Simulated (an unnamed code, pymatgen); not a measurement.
## Simulating diffraction from MnCd2AgS4

Aim: the powder lines of MnCd2AgS4, from the structure by a short script. A made-up structure: cell and coordinates come from a PBE relaxation of a made-up starting structure.

Library: pymatgen 2026.9.24; kinematic powder X-ray diffraction, neutral independent atoms without anomalous dispersion, Lorentz-polarisation factor of an unpolarised beam without monochromator.

## Run 1: Mo Kα (mean) X-rays, λ = 0.71073 Å

run.py:

```python
from pymatgen.analysis.diffraction.xrd import XRDCalculator
from pymatgen.core import Lattice, Structure

s = Structure.from_spacegroup(
    "I-42m", Lattice.tetragonal(5.76269, 11.46657),
    ["Cd", "Ag", "Mn", "S"],
    [[0.5, 0, 0.25],
     [0, 0, 0],
     [0.5, 0.5, 0],
     [0.73208, 0.26792, 0.11609]], tol=1e-3)
print(s.composition.formula, "|", len(s), "sites | density %.3f g/cm^3" % s.density)
calc = XRDCalculator(wavelength="MoKa", debye_waller_factors={"Cd": 0.48, "Ag": 0.42, "Mn": 0.61, "S": 0.63})
pat = calc.get_pattern(s, two_theta_range=(0, 20))
from math import pi
print("  2theta        Q        d        I  hkl")
for tt, d, i, hkls in zip(pat.x, pat.d_hkls, pat.y, pat.hkls):
    if i >= 0.1:
        print(f"{tt:8.3f} {2 * pi / d:8.4f} {d:8.4f} {i:8.2f}  " + " ".join("(" + " ".join(map(str, h["hkl"])) + ")x%d" % h["multiplicity"] for h in hkls))
```

```console
$ python run.py
```

```text
Mn2 Cd4 Ag2 S8 | 16 sites | density 4.499 g/cm^3
  2theta        Q        d        I  hkl
   7.107   1.0959   5.7333     0.91  (0 0 2)x2
   7.915   1.2203   5.1490     2.89  (1 0 1)x8
  10.006   1.5419   4.0748     1.54  (1 1 0)x4
  12.284   1.8917   3.3214   100.00  (1 1 2)x8
  12.811   1.9726   3.1852     2.15  (1 0 3)x8
  14.169   2.1806   2.8813    14.09  (2 0 0)x4
  14.242   2.1918   2.8666     6.96  (0 0 4)x2
  15.868   2.4405   2.5745     1.64  (2 0 2)x8
  16.250   2.4989   2.5144     2.69  (2 1 1)x16
  17.436   2.6799   2.3446     1.06  (1 1 4)x8
  19.146   2.9405   2.1368     1.02  (2 1 3)x16
  19.201   2.9488   2.1308     0.83  (1 0 5)x8
```

It took 1.1 s on 4 threads of INTEL(R) XEON(R) PLATINUM 8581C CPU @ 2.10GHz (Emerald Rapids) (shared host), peak memory 0.2 GiB.

12 lines are printed; the strongest is 112 at 12.28° (d = 3.321 Å).

## Run 2: Mo Kα (mean) X-rays, λ = 0.71073 Å

Changes to run.py:

```diff
@@ -6 +6 @@
-    ["Cd", "Ag", "Mn", "S"],
+    [{"Cd": 0.925, "Ag": 0.075}, {"Ag": 0.85, "Cd": 0.15}, "Mn", "S"],
```

```console
$ python run.py
```

```text
Mn2 Cd4 Ag2 S8 | 16 sites | density 4.499 g/cm^3
  2theta        Q        d        I  hkl
   7.107   1.0959   5.7333     0.88  (0 0 2)x2
   7.915   1.2203   5.1490     2.93  (1 0 1)x8
  10.006   1.5419   4.0748     1.51  (1 1 0)x4
  12.284   1.8917   3.3214   100.00  (1 1 2)x8
  12.811   1.9726   3.1852     2.17  (1 0 3)x8
  14.169   2.1806   2.8813    14.09  (2 0 0)x4
  14.242   2.1918   2.8666     6.96  (0 0 4)x2
  15.868   2.4405   2.5745     1.61  (2 0 2)x8
  16.250   2.4989   2.5144     2.71  (2 1 1)x16
  17.436   2.6799   2.3446     1.05  (1 1 4)x8
  19.146   2.9405   2.1368     1.03  (2 1 3)x16
  19.201   2.9488   2.1308     0.84  (1 0 5)x8
```

Time and hardware: 1.1 s on 4 threads of INTEL(R) XEON(R) PLATINUM 8581C CPU @ 2.10GHz (Emerald Rapids), with other jobs on the host, peak memory 0.2 GiB.

12 lines are printed; the strongest is 112 at 12.28° (d = 3.321 Å), with Ag on site 2 exchanged with Cd on site 1, x = 0.15.

## Run 3: Mo Kα (mean) X-rays, λ = 0.71073 Å

Changes to run.py:

```diff
@@ -6 +6 @@
-    [{"Cd": 0.925, "Ag": 0.075}, {"Ag": 0.85, "Cd": 0.15}, "Mn", "S"],
+    [{"Cd": 0.9, "Ag": 0.1}, {"Ag": 0.8, "Cd": 0.2}, "Mn", "S"],
```

```console
$ python run.py
```

```text
Mn2 Cd4 Ag2 S8 | 16 sites | density 4.499 g/cm^3
  2theta        Q        d        I  hkl
   7.107   1.0959   5.7333     0.87  (0 0 2)x2
   7.915   1.2203   5.1490     2.95  (1 0 1)x8
  10.006   1.5419   4.0748     1.50  (1 1 0)x4
  12.284   1.8917   3.3214   100.00  (1 1 2)x8
  12.811   1.9726   3.1852     2.18  (1 0 3)x8
  14.169   2.1806   2.8813    14.09  (2 0 0)x4
  14.242   2.1918   2.8666     6.96  (0 0 4)x2
  15.868   2.4405   2.5745     1.60  (2 0 2)x8
  16.250   2.4989   2.5144     2.72  (2 1 1)x16
  17.436   2.6799   2.3446     1.04  (1 1 4)x8
  19.146   2.9405   2.1368     1.03  (2 1 3)x16
  19.201   2.9488   2.1308     0.84  (1 0 5)x8
```

Run time: 1.2 s on 4 threads of INTEL(R) XEON(R) PLATINUM 8581C CPU @ 2.10GHz (Emerald Rapids), on a shared host, peak memory 0.2 GiB.

12 lines are printed; the strongest is 112 at 12.28° (d = 3.321 Å), with Ag on site 2 exchanged with Cd on site 1, x = 0.2.

## Run 4: Mo Kα (mean) X-rays, λ = 0.71073 Å

Changes to run.py:

```diff
@@ -6 +6 @@
-    [{"Cd": 0.9, "Ag": 0.1}, {"Ag": 0.8, "Cd": 0.2}, "Mn", "S"],
+    [{"Cd": 0.875, "Ag": 0.125}, {"Ag": 0.75, "Cd": 0.25}, "Mn", "S"],
```

```console
$ python run.py
```

```text
Mn2 Cd4 Ag2 S8 | 16 sites | density 4.499 g/cm^3
  2theta        Q        d        I  hkl
   7.107   1.0959   5.7333     0.86  (0 0 2)x2
   7.915   1.2203   5.1490     2.96  (1 0 1)x8
  10.006   1.5419   4.0748     1.49  (1 1 0)x4
  12.284   1.8917   3.3214   100.00  (1 1 2)x8
  12.811   1.9726   3.1852     2.18  (1 0 3)x8
  14.169   2.1806   2.8813    14.09  (2 0 0)x4
  14.242   2.1918   2.8666     6.96  (0 0 4)x2
  15.868   2.4405   2.5745     1.60  (2 0 2)x8
  16.250   2.4989   2.5144     2.73  (2 1 1)x16
  17.436   2.6799   2.3446     1.04  (1 1 4)x8
  19.146   2.9405   2.1368     1.04  (2 1 3)x16
  19.201   2.9488   2.1308     0.85  (1 0 5)x8
```

Time and hardware: 1.1 s on 4 threads of INTEL(R) XEON(R) PLATINUM 8581C CPU @ 2.10GHz (Emerald Rapids), on a shared host, peak memory 0.2 GiB.

12 lines are printed; the strongest is 112 at 12.28° (d = 3.321 Å), with Ag on site 2 exchanged with Cd on site 1, x = 0.25.

## Run 5: Mo Kα (mean) X-rays, λ = 0.71073 Å

Changes to run.py:

```diff
@@ -6 +6 @@
-    [{"Cd": 0.875, "Ag": 0.125}, {"Ag": 0.75, "Cd": 0.25}, "Mn", "S"],
+    [{"Cd": 0.75, "Ag": 0.25}, {"Ag": 0.5, "Cd": 0.5}, "Mn", "S"],
```

```console
$ python run.py
```

```text
Mn2 Cd4 Ag2 S8 | 16 sites | density 4.499 g/cm^3
  2theta        Q        d        I  hkl
   7.107   1.0959   5.7333     0.82  (0 0 2)x2
   7.915   1.2203   5.1490     3.03  (1 0 1)x8
  10.006   1.5419   4.0748     1.44  (1 1 0)x4
  12.284   1.8917   3.3214   100.00  (1 1 2)x8
  12.811   1.9726   3.1852     2.21  (1 0 3)x8
  14.169   2.1806   2.8813    14.09  (2 0 0)x4
  14.242   2.1918   2.8666     6.96  (0 0 4)x2
  15.868   2.4405   2.5745     1.55  (2 0 2)x8
  16.250   2.4989   2.5144     2.76  (2 1 1)x16
  17.436   2.6799   2.3446     1.01  (1 1 4)x8
  19.146   2.9405   2.1368     1.06  (2 1 3)x16
  19.201   2.9488   2.1308     0.86  (1 0 5)x8
```

Time and hardware: 1.2 s on 4 threads of INTEL(R) XEON(R) PLATINUM 8581C CPU @ 2.10GHz (Emerald Rapids), with other jobs on the host, peak memory 0.2 GiB.

12 lines are printed; the strongest is 112 at 12.28° (d = 3.321 Å), with Ag on site 2 exchanged with Cd on site 1, x = 0.5.

**Reading.** The cell of run 1 is tetragonal, I-42m. All indices obey h+k+l=2n, so the lattice is body-centred (I). The space group sets no further condition on zones or rows. Absences alone leave I4, I-4, I4/m, I422, I4mm, I-4m2, I-42m and I4/mmm; intensities must choose among them.

[Logs are printed without paths, hosts, clocks, repeated set-up lines and the standing remarks that a program may print on its own settings, such as how far it seeks lower states.]

[A formula made up here can match a known compound.]
